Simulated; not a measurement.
# PtS2 (1T sheet): how robust is the cRPA U?, part 2 of 2

What does U in PtS2 (1T sheet) depend on besides the window?

Constrained RPA on PBEsol, plane waves, PAW.

So far. Step 4 (Changed: 3×3×1 mesh): On the Pt t2g shell, screening brings the on-site interaction from 15.2 eV down to U = 3.81 eV. Step 5 (Changed: accuracy high): On the Pt t2g shell, screening brings the on-site interaction from 15.1 eV down to U = 3.56 eV.

## (6) Changed: sums over states

Contents of input.yaml:

```yaml
crystal:
  lattice:
    - [0.0, 2.50030696, 2.50030696]
    - [2.50030696, -2.50030696, 0.0]
    - [17.14028275, 17.14028275, -17.14028275]
  atoms:
    - { symbol: Pt, position: [0.0, 0.0, 0.3190518394] }
    - { symbol: S, position: [0.3333333333, 0.6666666667, 0.3600431717] }
    - { symbol: S, position: [0.6666666667, 0.3333333333, 0.2780605071] }
  periodic: [true, true, false]
kpoints:
  mp_grid: { grid: [12, 12, 1] }
hamiltonian:
  xc: pbesol
scf:
  occupations: { method: gaussian, width: 0.08 }
  n_extra_bands: 19
  max_iter: 150
  lower_state_search: "off"
output:
  crpa:
    kmesh: [6, 6, 1]
    target_bands: [v9, v1]
    projections:
      - { species: Pt, l: d, shell: 5, orbitals: [dxz, dyz, dxy] }
      - { species: S, l: p, shell: 3 }
    accuracy: sum_over_states
    n_empty_bands: 60
    ecut_chi: 250
```

The run is started by

```console
$ dft run input.yaml --threads 4 --pin off --max-ram 14745MiB --backend cpu --events-out ev --progress --plain --runs-dir out
```

Numbers of over 12 decimals in the logs are rounded to 6 here.

Output:

```text
[...]
Crystal: 3 atoms, lattice volume = 321.459 Å³
Basis set: ecut = 420 eV, 6225 PW (Γ)
Bands: 34, of which v1, the nominal top of the filled ones, is band 15 counted from 1 (14 counted from 0)
Symmetry: 12 space group operations
[...]
k-points: 19 of 144
[...]
screened: U = 3.7249 eV, U' = 2.6786 eV, J = 0.4977 eV
      bare: V = 15.1428 eV, V' = 13.8568 eV, J = 0.6274 eV
    Site 1, 3P, 3 of 3 p orbitals (Wannier functions 4, 5, 6; wannier90's mr 1, 2, 3):
      screened: U = 3.0991 eV, U' = 2.0806 eV, J = 0.3253 eV
      bare: V = 11.0150 eV, V' = 9.1660 eV, J = 0.5276 eV
    Site 2, 3P, 3 of 3 p orbitals (Wannier functions 7, 8, 9; wannier90's mr 1, 2, 3):
      screened: U = 3.0991 eV, U' = 2.0806 eV, J = 0.3253 eV
      bare: V = 11.0150 eV, V' = 9.1660 eV, J = 0.5276 eV
[...]
[key lines of the parts left out:]
SCF converged after 7 iterations
Free energy (F): -14154.818582 eV
Fermi energy:    -5.457434 eV
```

Run time: 1.7 min. Hardware: 4 threads of Arm Neoverse V1, shared host; peak memory 1.3 GiB.

This variant gives U = 3.72 eV against 3.55 eV. It is a finite sum over empty states with no bound on its error and stays out of the table below.

## (7) Changed: sums without a band count

Edit input.yaml of step 6 so:

```diff
@@ -27,3 +27 @@
     accuracy: sum_over_states
-    n_empty_bands: 60
-    ecut_chi: 250
```

Output:

```text
Error: 2 input errors — fix all and re-run
  1. invalid value for `output.crpa.n_empty_bands`: is left out, and the sums over bands alone (accuracy: sum_over_states under output.crpa) have no default for it, since their result follows it; type one, or take accuracy: low, medium or high under output.crpa
  2. invalid value for `output.crpa.ecut_chi`: is left out, and the sums over bands alone (accuracy: sum_over_states under output.crpa) have no default for it, since their result follows it; type one, or take accuracy: low, medium or high under output.crpa
```

Elapsed: 0.13 s, on 4 threads; peak memory 0.085 GiB.

The input was rejected at the start.

The program's message: “Error: 2 input errors — fix all and re-run”

The fault put into this input: sums without a band count.

## (8) Changed: r2SCAN

This step: constrained RPA on r2SCAN, plane waves, PAW.

Edit input.yaml of step 7 so:

```diff
@@ -13,3 +13,3 @@
 hamiltonian:
-  xc: pbesol
+  xc: r2scan
 scf:
@@ -26,2 +26 @@
       - { species: S, l: p, shell: 3 }
-    accuracy: sum_over_states
```

Output:

```text
[...]
Crystal: 3 atoms, lattice volume = 321.459 Å³
Basis set: ecut = 500 eV, 8209 PW (Γ), exchange–correlation on 108×108×900 points (64 copies of the dense FFT grid, shifted against one another)
Bands: 34, of which v1, the nominal top of the filled ones, is band 15 counted from 1 (14 counted from 0)
Symmetry: 12 space group operations
[...]
k-points: 19 of 144
[...]
screened: U = 3.1485 eV, U' = 2.2321 eV, J = 0.3036 eV
      screened, to within: U = 6.3e-3 eV, U' = 6.3e-3 eV, J = 7.0e-4 eV
      bare: V = 11.0998 eV, V' = 9.2443 eV, J = 0.5362 eV
    Site 2, 3P, 3 of 3 p orbitals (Wannier functions 7, 8, 9; wannier90's mr 1, 2, 3):
      screened: U = 3.1485 eV, U' = 2.2321 eV, J = 0.3036 eV
      screened, to within: U = 6.3e-3 eV, U' = 6.3e-3 eV, J = 7.0e-4 eV
      bare: V = 11.0998 eV, V' = 9.2443 eV, J = 0.5362 eV
[...]
[key lines of the parts left out:]
SCF converged after 7 iterations
Free energy (F): -14349.714261 eV
Fermi energy:    -5.608819 eV
```

The job ended after 10 min (4 threads; peak memory 2.6 GiB; 40 min of CPU time).

Numbers from this step:

```
U                                                 : 3.822 eV
U prime (inter-orbital)                           : 2.882 eV
J                                                 : 0.4545 eV
bare V                                            : 15.37 eV
bare J                                            : 0.6418 eV
stated bound on U                                 : 0.01111 eV
U over bare V                                     : 0.2487
electrons in the window                           : 18
head of the constrained inverse dielectric matrix : 0.5455
least eigenvalue of the projection's overlap      : 0.2653
target functions                                  : 9
bands in the sums                                 : 30
width of the target bands                         : 6.742 eV
weight of the projected orbitals in the window    : 0.9377
```

On the Pt t2g shell, screening brings the on-site interaction from 15.4 eV down to U = 3.82 eV.

## (9) Side by side

Times are wall times on 4 threads of Arm Neoverse V1, shared host, good to a factor of about two.

```tsv
run	bare V (eV)	U (eV)	J (eV)	bound on U (eV)	width (eV)	time
target window	15.14	3.554	0.439	0.0103	6.60	5.5 min
9×9×1 mesh	15.14	3.548	0.439	0.0102	6.60	22 min
3×3×1 mesh	15.19	3.814	0.438	0.0118	6.60	48 s
accuracy high	15.14	3.555	0.439	0.0007	6.60	9.3 min
r2SCAN	15.37	3.822	0.455	0.0111	6.74	10 min
```

## (10) Results

| Item | Value |
| --- | --- |
| target window | U 3.55 eV, J 0.44 eV |
| 9×9×1 mesh | U 3.55 eV, J 0.44 eV |
| 3×3×1 mesh | U 3.81 eV, J 0.44 eV |
| accuracy high | U 3.56 eV, J 0.44 eV |
| r2SCAN | U 3.82 eV, J 0.45 eV |

**Reading.** 9×9×1 mesh moves U by −0.01 eV (within the solver's bounds, for the mean over orbitals) at 4.0 times the time. 3×3×1 mesh moves U by +0.26 eV at 0.15 times the time. Accuracy high moves U by +0.001 eV (within the solver's bounds, for the mean over orbitals). r2SCAN moves U by +0.27 eV. The printed bound covers the solver alone, not the mesh. The parent state is non-magnetic and the interaction static (zero frequency); U depends on the window and the orbitals, so it belongs to this model alone. Spin-orbit coupling, which is strong for atoms this heavy, is left out. A window that holds the anion p bands defines a model with explicit ligands; its U belongs to that model and is not the U of DFT+U.

[Paths, hosts, dates, memory and timing lines, banners, echoed tables and standing remarks are left out of the program output.]

[Logs are printed without paths, hosts, clocks, repeated set-up lines and the standing remarks that a program may print on its own settings, such as how far it seeks lower states.]

[Runs of the session that timed out or met a known fault of the program may be left out.]

[Hosts, paths, dates, database ids (printed as entryN), source tags and the programs' standing remarks are cut or masked in the printed files.]
